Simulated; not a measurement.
# LiAlF4 (built on the sites of a database entry of RbAlF4): following an unstable mode

Which phase does LiAlF4 (built on the sites of a database entry of RbAlF4) fall into along its unstable mode, and how much energy does it gain?

Method: DFT PBEsol, scalar-relativistic, plane waves, PAW.

The structure was built from a prototype and need not be the compound's stable phase.

## Step 1: Set-up

The structure is tetragonal, space group P4/mmm (No. 123). Conventional cell: a = 3.566 Å, b = 3.566 Å, c = 6.060 Å, α = 90.00°, β = 90.00°, γ = 90.00°. Nearest to Li lie 8 F at 2.81 Å. Nearest to Al lie 6 F at 1.78 to 1.79 Å. Nearest to F lie 2 Al at 1.78 Å. Nearest to F lie 1 Al at 1.79 Å. Farther neighbours and most contacts between anions are not listed.

## Step 2: The dispersion

The cell comes from relaxations at this level that are not shown. The mesh has a single point along some directions, so zone-edge points there are not solved. Linear response on a 2×2×1 q mesh gives force constants as far as a supercell of that size would, and the tensors from the zone-centre run are typed in so that the long-range dipole term is interpolated apart.

input.yaml

```yaml
crystal:
  lattice:
    - [3.5663032145, 0.0, 0.0]
    - [0.0, 3.5663032145, 0.0]
    - [0.0, 0.0, 6.060049296]
  atoms:
    - { symbol: Li, position: [0.5, 0.5, 0.5] }
    - { symbol: Al, position: [0.0, 0.0, 0.0] }
    - { symbol: F, position: [0.5, 0.0, 0.0] }
    - { symbol: F, position: [0.0, 0.5, 0.0] }
    - { symbol: F, position: [0.0, 0.0, 0.2953455764] }
    - { symbol: F, position: [0.0, 0.0, 0.7046544236] }
kpoints:
  mp_grid: { grid: [6, 6, 4] }
hamiltonian:
  xc: pbesol
scf:
  occupations: { method: fixed }
output:
  eigenvalues: true
phonons:
  method: dfpt
  qmesh: [2, 2, 1]
  temperatures: { t_max: 1000, t_step: 50 }
  qpath:
    path:
      - [[0.0, 0.0, 0.0], [0.0, 0.5, 0.0], [0.5, 0.5, 0.0], [0.0, 0.0, 0.0], [0.0, 0.0, 0.5], [0.0, 0.5, 0.5], [0.5, 0.5, 0.5], [0.0, 0.0, 0.5]]
      - [[0.0, 0.5, 0.0], [0.0, 0.5, 0.5]]
      - [[0.5, 0.5, 0.0], [0.5, 0.5, 0.5]]
    npoints: 10
  non_analytic_term:
    high_frequency_dielectric_tensor: [[1.9023, 0.0, 0.0], [0.0, 1.9023, 0.0], [0.0, 0.0, 1.8479]]
    born_effective_charges:
      - { species: Li, tensor: [[1.1816, 0.0, 0.0], [0.0, 1.1816, 0.0], [0.0, 0.0, 1.2351]] }
      - { species: Al, tensor: [[2.9142, 0.0, 0.0], [0.0, 2.9142, 0.0], [0.0, 0.0, 2.5798]] }
      - { species: F, tensor: [[-1.6471, 0.0, 0.0], [0.0, -0.6832, 0.0], [0.0, 0.0, -0.683]] }
      - { species: F, tensor: [[-0.6832, 0.0, 0.0], [0.0, -1.6471, 0.0], [0.0, 0.0, -0.683]] }
      - { species: F, tensor: [[-0.8827, 0.0, 0.0], [0.0, -0.8827, 0.0], [0.0, 0.0, -1.2244]] }
      - { species: F, tensor: [[-0.8827, 0.0, 0.0], [0.0, -0.8827, 0.0], [0.0, 0.0, -1.2244]] }
    source: "zone-centre run at this cell"
```

Launch:

```sh
$ dft run input.yaml --threads 8 --pin off --max-ram 14336MiB --backend cpu --events-out ev --progress --plain --runs-dir out
```

Numbers of over 12 decimals in the logs are rounded to 6 here.

Log:

```text
Warning: phonons: the dynamical matrix that this run interpolates holds no multipole term above the dipole-dipole one, and a site of this crystal is no centre of inversion, so its interpolated transverse optical and acoustic branches and sound speeds can stay off near Gamma, and the density of states and the thermodynamics with them. What a run solves at a wave vector of phonons.qpoints, Gamma apart, where the deck admits one, is free of this, and under fd what a larger phonons.supercell samples
Engine: dft, aarch64-unknown-linux-gnu
Pseudopotentials: kind: paw
Pseudopotential: Li, paw, valence charge 3, recommended cutoff 420 eV (normal), Li.paw
Pseudopotential: Al, paw, valence charge 3, recommended cutoff 420 eV (normal), Al.paw
Pseudopotential: F, paw, valence charge 7, recommended cutoff 420 eV (normal), F.paw
Functional definition: PBEsol
  exchange = pbesol_x
  correlation = pbesol_c
Crystal: 6 atoms, lattice volume = 77.075 Å³
Basis set: ecut = 420 eV, 1513 PW (Γ), exchange–correlation on 48×48×90 points (8 copies of the dense FFT grid, shifted against one another)
Bands: 23, of which v1, the nominal top of the filled ones, is band 17 counted from 1 (16 counted from 0)
Symmetry: 16 space group operations
k-points: 30 of 144
Non-local potential: Li, projectors of the file, l = 0: 3, l = 1: 2, l = 2: 1
Non-local potential: Al, projectors of the file, l = 0: 2, l = 1: 2, l = 2: 1
Non-local potential: F, projectors of the file, l = 0: 2, l = 1: 2, l = 2: 1
PAW form: soft (Blöchl's): semilocal exchange-correlation on the pseudo side does not see the compensation charge
PAW frozen core: Al, regenerated for the run's functional, and the local potential with it (the file was generated under x = pbe(κ = 0.804, μ = 0.219515), c = pbe(β = 0.066725))
PAW frozen core: F, regenerated for the run's functional, and the local potential with it (the file was generated under x = pbe(κ = 0.804, μ = 0.219515), c = pbe(β = 0.066725))
PAW one-centre angular grid: Li, 110 points (default); XC on 64 Gauss nodes
PAW one-centre angular grid: Al, 110 points (default); XC on 64 Gauss nodes
PAW one-centre angular grid: F, 110 points (default); XC on 64 Gauss nodes
Initial density: superposition of atomic densities (neutral atoms: chi_scale 0, normalization atom), corrected by the library's trained network
Initial wavefunctions: pseudopotential atomic-orbital guess
Functional: x = pbesol(κ = 0.804, μ = 0.123457), c = pbesol(β = 0.046)
SCF iter   1: F=—  HF=-3936.865293 eV  |F-HF|=—  |Δ(HF+E_count)|=         —  Δρ=1.16e-2  dr2=6.15e-2  ethr=1.77e-3  ⟨swp⟩=4.6  Hψ=2946  notcnv=0  defer=103
preconditioner: auto → none  [insulator: Δε(μ)=5.661 eV  Ē_g=17.695 eV  n_scr=16 (ndim 8)  ℏωp=23.9 eV  f_vac=0.238  ε∞_Penn≈2.8]
SCF iter   2: F=—  HF=-3936.848152 eV  |F-HF|=—  |Δ(HF+E_count)|=   1.71e-2  Δρ=4.19e-3  dr2=7.32e-3  ethr=1.81e-4  ⟨swp⟩=2.0  Hψ=1430  notcnv=0  defer=113
SCF iter   3: F=—  HF=-3936.845754 eV  |F-HF|=—  |Δ(HF+E_count)|=   2.40e-3  Δρ=5.25e-4  dr2=1.12e-4  ethr=2.15e-5  ⟨swp⟩=2.0  Hψ=1125  notcnv=0  defer=117
SCF iter   4: F=—  HF=-3936.845759 eV  |F-HF|=—  |Δ(HF+E_count)|=   4.94e-6  Δρ=2.75e-4  dr2=3.62e-5  ethr=3.29e-7  ⟨swp⟩=2.0  Hψ=1215  notcnv=0  defer=118
SCF iter   5: F=—  HF=-3936.845758 eV  |F-HF|=—  |Δ(HF+E_count)|=   6.84e-7  Δρ=5.84e-5  dr2=8.04e-7  ethr=1.06e-7  ⟨swp⟩=2.0  Hψ=1192  notcnv=0  defer=64
SCF iter   6: F=—  HF=-3936.845759 eV  |F-HF|=—  |Δ(HF+E_count)|=   8.56e-7  Δρ=1.04e-5  dr2=3.18e-8  ethr=2.36e-9  ⟨swp⟩=2.0  Hψ=996  notcnv=0  defer=48
SCF iter   7: F=—  HF=-3936.845759 eV  |F-HF|=—  |Δ(HF+E_count)|=   7.47e-8  Δρ=9.46e-7  dr2=3.50e-10  ethr=9.36e-11  ⟨swp⟩=2.0  Hψ=1150  notcnv=0  defer=48
SCF iter   8: F=-3936.845759 eV  HF=-3936.845759 eV  |F-HF|=2.82e-11  |Δ(HF+E_count)|=   1.60e-9  Δρ=1.25e-7  dr2=7.71e-12  ethr=1.00e-12  ⟨swp⟩=10.5  Hψ=4382  notcnv=0
SCF 1 converged in 8 iterations: F = -3936.845759 eV  dr2 = 7.71e-12
  greatest PAW one-centre occupation: 0.999 electrons in one spin orbital (limit 2), on the Li atom at site 0 (counted from 0), in its partial waves of l = 0
NSCF: frozen V_eff on 30 k-points
NSCF: frozen V_eff on 48 k-points
DFPT response loops at q = (0, 0, 0) (fractional): preconditioner auto → none (the input reference at scf.mixing.eps_inf says where Resta's filter doesn't serve); β = 0.50; Broyden in place of MSR1
NSCF: frozen V_eff on 96 k-points
DFPT response loops at q = (0, -0.5, 0) (fractional): mixed as the last ones told, above
NSCF: frozen V_eff on 96 k-points
DFPT response loops at q = (-0.5, -0.5, 0) (fractional): mixed as the last ones told, above
SCF converged after 8 iterations
Free energy (F): -3936.845759 eV
Harris-Foulkes:  -3936.845759 eV  (|F-HF|=2.82e-11)
Internal energy: -3936.845759 eV  (E = F + TS)
E sigma→0 (E₀):  -3936.845759 eV
Fermi energy:    -0.173979 eV
--- Per-component energies (eV) ---
  E_band       = -305.069385
  E_kinetic    = 876.743547
  E_local      = -3083.053845  (includes V_loc(G=0)·N_el)
  E_nonlocal   = 271.418533
  E_hartree    = 1180.201087
  E_xc         = -365.740176
  E_vxc        = -450.119174  (∫ρ·V_xc dr)
  E_paw        = -1250.481868  (= ΣΔE_a)
  E_vpaw       = -280.468931  (= ΣTr[D̂ρ^β])
  E_aug_tail   = 0.008308  (compensation charges beyond the density's cutoff)
  E_ewald      = -1566.130254
  E_core_change = 0.188910  (= ΣΔE_core)
  E_smearing   = -0.000000  (= −TS)
  E_closure    = -0.000000  (closes the sum)
  Σ components = -3936.845759   (vs F -3936.845759, Δ=0.00e0)
--- Band table (eV; the first three rows and the last of 30) ---
  k-point 0: bands = [... 13 lower, -0.7716, -0.7288, -0.7288, -0.5571, 5.6073, 8.8973, 10.6247, 13.3265, ... 2 higher]
  k-point 1: bands = [... 13 lower, -0.9628, -0.8806, -0.5351, -0.5351, 5.9392, 8.1440, 11.1628, 13.4689, ... 2 higher]
  k-point 2: bands = [... 13 lower, -1.0498, -1.0498, -0.4465, -0.4465, 6.5164, 7.3128, 11.5124, 13.4554, ... 2 higher]
  k-point 29: bands = [... 13 lower, -0.8823, -0.6321, -0.5027, -0.5027, 9.5210, 9.6805, 9.6805, 10.4026, ... 2 higher]
--- Phonons (Γ-DFPT): 9 representative perturbations + reference (Σ response iterations 32) ---
  ASR residual: 1.194e-2 → 0.000e0 eV/Å²; symmetrization residual: 2.149e-6 eV/Å²
  ASR residual per site (eV/Å²): 4.45e-5 1.19e-2 6.26e-3 6.26e-3 8.04e-4 8.04e-4
  Γ frequencies (cm⁻¹): -246.99 -246.99 -51.83 0.00 0.00 0.00 162.44 162.44 184.40 184.40 213.16 325.81 325.81 392.81 531.46 614.23 706.41 706.41
--- Phonons (arbitrary-q DFPT): 3 irreducible q on the 2×2×1 mesh ---
  q = [0.0000, 0.0000, 0.0000] (star 1, of the zone-centre solve; hermiticity 1.67e-7, symmetrization 7.42e-14): -246.99 -246.99 -51.83 -0.00 0.00 0.00 162.44 162.44 184.40 184.40 213.16 325.81 325.81 392.81 531.46 614.23 706.41 706.41
  q = [0.0000, -0.5000, 0.0000] (star 2, 15 solved perturbations on 48 of 144 k-point pairs; hermiticity 1.28e-7, symmetrization 2.92e-8): -237.55 -198.06 44.42 60.04 117.11 158.43 183.18 198.95 230.11 254.24 299.63 331.36 333.74 505.43 594.53 612.87 668.93 702.47
  q = [-0.5000, -0.5000, 0.0000] (star 1, 9 solved perturbations in 378 linear systems a pass and spin channel, the states on 48 of 144 k-point pairs; hermiticity 1.01e-7, symmetrization 5.03e-8): -198.34 -198.34 -134.94 -127.56 -127.56 -126.98 255.43 258.49 258.49 320.11 320.11 347.45 475.72 536.62 584.97 584.97 587.62 713.87
  sum rule: each row above includes the acoustic sum rule's correction from the zone centre's row sums; it moved no ω² by more than (10.97 cm⁻¹)²
  mesh force constants: q→R imaginary residual 3.58e-18; ASR residual 1.194e-2 → 0.000e0 eV/Å²; symmetrization residual 2.132e-14 eV/Å²
  interpolated dispersion: 94 rows × 18 modes
  density of states and harmonic sums: on the 18×18×10 q-mesh, interpolated from the force constants of a 2×2×1 supercell (with the dipole–dipole term of supplied tensors)
  largest difference from the sums on the solved wave vectors: F 8.98e-2 eV, S 1.22e-4 and C_V 3.07e-5 eV/K
  zero-point energy: 0.318216 eV/cell   skipped modes (ω ≤ 0): 1216, of them read as no rigid motion or as one in doubt: 1213 (3.637e0 modes/cell left out, lowest -246.99 cm⁻¹)   left out of the sums: 2.02e-1 of the cell's modes: C_V's classical limit lies that fraction below 3 k_B per atom; for a crystal, a wire or a layer, F and S can be off by more, and a phonons.interpolated_qmesh denser along its periods is the remedy for the sampling
```

The job ended after 36 s (8 threads of Arm Neoverse V1, shared host; peak memory 0.61 GiB; 4.4 min of CPU time).

In the SCF lines HF is the Harris–Foulkes energy and dr2 the Hartree energy of the density residual, in eV; the loop may stop once dr2 is under the threshold and the program's other checks hold. Hψ counts applications of the Hamiltonian.

A gap read on the k-mesh alone can miss the band edges.

This step gave:

- gap on the k-mesh: 5.781 eV
- volume per atom: 12.85 Å³
- sum-rule residual before enforcement: 0.01194 eV/Å²
- point group: 4/mmm
- highest optical mode at the zone centre (no LO-TO term): 706.4 cm⁻¹
- lowest optical zone-centre mode: -247.0 cm⁻¹
- lowest mode on the q mesh (acoustic modes at Γ apart): -247.0 cm⁻¹
- highest frequency at a solved wavevector (no LO-TO term at Γ): 713.9 cm⁻¹

Frequencies (cm⁻¹) solved at each irreducible wavevector; negative means imaginary. Frequencies by wavevector, by row:

| q in reciprocal lattice units | star | mode 1 | mode 2 | mode 3 | mode 4 | mode 16 | mode 17 | mode 18 |
| --- | --- | --- | --- | --- | --- | --- | --- | --- |
| 0 0 0 | 1 | -247 | -247 | -51.8 | 0 | 614.2 | 706.4 | 706.4 |
| 0 -0.5 0 | 2 | -237.6 | -198.1 | 44.4 | 60 | 612.9 | 668.9 | 702.5 |
| -0.5 -0.5 0 | 1 | -198.3 | -198.3 | -134.9 | -127.6 | 585 | 587.6 | 713.9 |

Symmetry leaves 3 wavevectors to solve. The lowest mode among them, the acoustic zeros apart, lies at Γ and is imaginary, 247.0i cm⁻¹, so the energy falls along it.

## Step 3: The mode frozen in, largest atomic shift 0 Å

The mode followed lies at q = (0, -0.5, 0) with frequency 237.5i cm⁻¹, one of the unstable modes though not the softest. At small amplitude the distorted cell has space group no. 51 by a symmetry search on the positions. The undistorted cell that holds it gives the zero of energy on the same k mesh.

System of this step: LiAlF4 (built on the sites of a database entry of RbAlF4). It takes space group P4/mmm (No. 123, tetragonal). The conventional cell has a = 3.566 Å, b = 3.566 Å, c = 6.060 Å, α = 90.00°, β = 90.00°, γ = 90.00°. Nearest to Li lie 8 F at 2.81 Å. Nearest to Al lie 6 F at 1.78 to 1.79 Å. Nearest to F lie 2 Al at 1.78 Å. F has 1 Al at 1.79 Å nearest. Farther neighbours and most contacts between anions are not listed.

input.yaml

```yaml
crystal:
  lattice:
    - [-3.5663032145, 0.0, 0.0]
    - [0.0, 0.0, -6.060049296]
    - [0.0, -7.132606429, 0.0]
  atoms:
    - { symbol: Li, position: [0.5, 0.5, 0.25] }
    - { symbol: Li, position: [0.5, 0.5, 0.75] }
    - { symbol: Al, position: [0.0, 0.0, 0.5] }
    - { symbol: Al, position: [0.0, 0.0, 1.0] }
    - { symbol: F, position: [0.5, 1.0, 0.5] }
    - { symbol: F, position: [0.5, 1.0, 1.0] }
    - { symbol: F, position: [0.0, 1.0, 0.25] }
    - { symbol: F, position: [0.0, 1.0, 0.75] }
    - { symbol: F, position: [0.0, 0.7046544236, 0.0] }
    - { symbol: F, position: [0.0, 0.7046544236, 0.5] }
    - { symbol: F, position: [1.0, 0.2953455764, 0.0] }
    - { symbol: F, position: [1.0, 0.2953455764, 0.5] }
kpoints:
  mp_grid: { grid: [6, 4, 4] }
hamiltonian:
  xc: pbesol
scf:
  occupations: { method: gaussian, width: 0.02 }
output:
  forces: true
  stress: true
  eigenvalues: true
```

Log:

```text
[...]
Crystal: 12 atoms, lattice volume = 154.150 Å³
Basis set: ecut = 420 eV, 3017 PW (Γ), exchange–correlation on 48×90×96 points (8 copies of the dense FFT grid, shifted against one another)
Bands: 46, of which v1, the nominal top of the filled ones, is band 34 counted from 1 (33 counted from 0)
Symmetry: 16 space group operations
[...]
k-points: 36 of 96
[...]
k-point 0: bands = [... 30 lower, -0.7206, -0.6650, -0.5571, -0.2207, 5.6072, 8.0975, 8.6933, 8.8974, ... 5 higher]
  k-point 1: bands = [... 30 lower, -0.7195, -0.6743, -0.4243, -0.2257, 5.8622, 7.3684, 9.0587, 9.5228, ... 5 higher]
  k-point 2: bands = [... 30 lower, -0.6972, -0.6972, -0.2796, -0.2796, 6.5150, 6.5150, 9.4998, 9.4998, ... 5 higher]
  k-point 35: bands = [... 30 lower, -0.5780, -0.5780, -0.5205, -0.5205, 8.9451, 8.9451, 8.9576, 8.9576, ... 5 higher]
[key lines of the parts left out:]
SCF converged after 7 iterations
Free energy (F): -7873.691776 eV
Fermi energy:    2.716634 eV
P = ⅓ Tr σ = 0.0061 GPa (0.061 kbar)
```

Run time: 2 s. Hardware: 8 threads; peak memory 0.7 GiB; 15 s of CPU time.

This step gave:

- pressure: 0.006149 GPa
- energy from the undistorted cell: 0 meV/atom

At this level the gap is 5.78 eV on the k-mesh of the self-consistent run, which can miss the band edges.

## Step 4: The mode frozen in, largest atomic shift 0.6 Å

The atoms are moved along the unstable eigenvector, the largest shift by 0.6 Å, with the cell fixed.

input.yaml, as its differences from that of step 3:

```diff
@@ -6,4 +6,4 @@
   atoms:
-    - { symbol: Li, position: [0.5, 0.5, 0.25] }
-    - { symbol: Li, position: [0.5, 0.5, 0.75] }
+    - { symbol: Li, position: [0.6682414433, 0.5, 0.25] }
+    - { symbol: Li, position: [0.3317585567, 0.5, 0.75] }
     - { symbol: Al, position: [0.0, 0.0, 0.5] }
@@ -12,4 +12,4 @@
     - { symbol: F, position: [0.5, 1.0, 1.0] }
-    - { symbol: F, position: [0.0, 1.0, 0.25] }
-    - { symbol: F, position: [0.0, 1.0, 0.75] }
+    - { symbol: F, position: [-0.0021559958, 1.0, 0.25] }
+    - { symbol: F, position: [0.0021559958, 1.0, 0.75] }
     - { symbol: F, position: [0.0, 0.7046544236, 0.0] }
```

Log:

```text
[...]
Crystal: 12 atoms, lattice volume = 154.150 Å³
Basis set: ecut = 420 eV, 3017 PW (Γ), exchange–correlation on 48×90×96 points (8 copies of the dense FFT grid, shifted against one another)
Bands: 46, of which v1, the nominal top of the filled ones, is band 34 counted from 1 (33 counted from 0)
Symmetry: 8 space group operations
[...]
k-points: 36 of 96
[...]
k-point 0: bands = [... 30 lower, -0.7727, -0.7069, -0.6779, -0.3620, 5.7026, 8.5289, 8.7197, 9.0976, ... 4 higher]
  k-point 1: bands = [... 30 lower, -0.7837, -0.7325, -0.5523, -0.3647, 5.9585, 7.5484, 9.2678, 9.8085, ... 4 higher]
  k-point 2: bands = [... 30 lower, -0.7642, -0.7642, -0.4141, -0.4141, 6.6290, 6.6290, 9.7327, 9.7327, ... 4 higher]
  k-point 35: bands = [... 30 lower, -0.7592, -0.7592, -0.5456, -0.5456, 8.2453, 8.2453, 10.2415, 10.2415, ... 4 higher]
[key lines of the parts left out:]
SCF converged after 7 iterations
Free energy (F): -7874.149244 eV
Fermi energy:    2.734616 eV
P = ⅓ Tr σ = 0.1398 GPa (1.398 kbar)
```

Elapsed: 2 s, on 8 threads; peak memory 0.7 GiB; 15 s of CPU time.

This step gave:

```yaml
pressure: 0.1398 GPa
gap_on_the_k_mesh: 5.936 eV
energy_from_the_undistorted_cell: -38.12 meV/atom
```

The energy, extrapolated to zero smearing, is -38.12 meV/atom against the undistorted cell.

The run ends at a pressure of 0.14 GPa, with forces up to 0.67 eV/Å.

## Step 5: Energy along the mode, all amplitudes (two of the runs are shown above)

An imaginary frequency means negative curvature, so the energy should fall and then rise again as anharmonic terms take over.

Numbers from this step:

```
depth at the lowest point sampled  : 38.12 meV/atom
largest atomic shift at that point : 0.6 Å
```

Energy from the parent against largest atomic shift:

```
largest atomic shift (Å)  energy from the parent (meV/atom)
                   0.000                                  0
                   0.040                             -0.192
                   0.080                             -0.767
                   0.140                              -2.34
                   0.220                              -5.71
                   0.320                              -11.9
                   0.450                              -22.7
                   0.600                              -38.1
```

Displacement at unit largest shift by atom:

```
atom  x (Å)  y (Å)  z (Å)  size
 Li1  -1.00   0.00   0.00  1.00
 Li2   1.00   0.00   0.00  1.00
 Al3   0.00   0.00   0.00  0.00
 Al4   0.00   0.00   0.00  0.00
  F5   0.00   0.00   0.00  0.00
  F6   0.00   0.00   0.00  0.00
  F7   0.01   0.00   0.00  0.01
  F8  -0.01   0.00   0.00  0.01
  F9   0.00   0.00   0.00  0.00
 F10   0.00   0.00   0.00  0.00
 F11   0.00   0.00   0.00  0.00
 F12   0.00   0.00   0.00  0.00
```

The lowest of the steps tried is the last one, at 0.6 Å, 38.1 meV/atom below the parent; the bottom of the well need not coincide with a step.

(Continued in part 2 of 3.)

[Logs are printed without paths, hosts, clocks, repeated set-up lines and the standing remarks that a program may print on its own settings, such as how far it seeks lower states.]

[Hosts, paths, dates, database ids (printed as entryN), source tags and the programs' standing remarks are cut or masked in the printed files.]
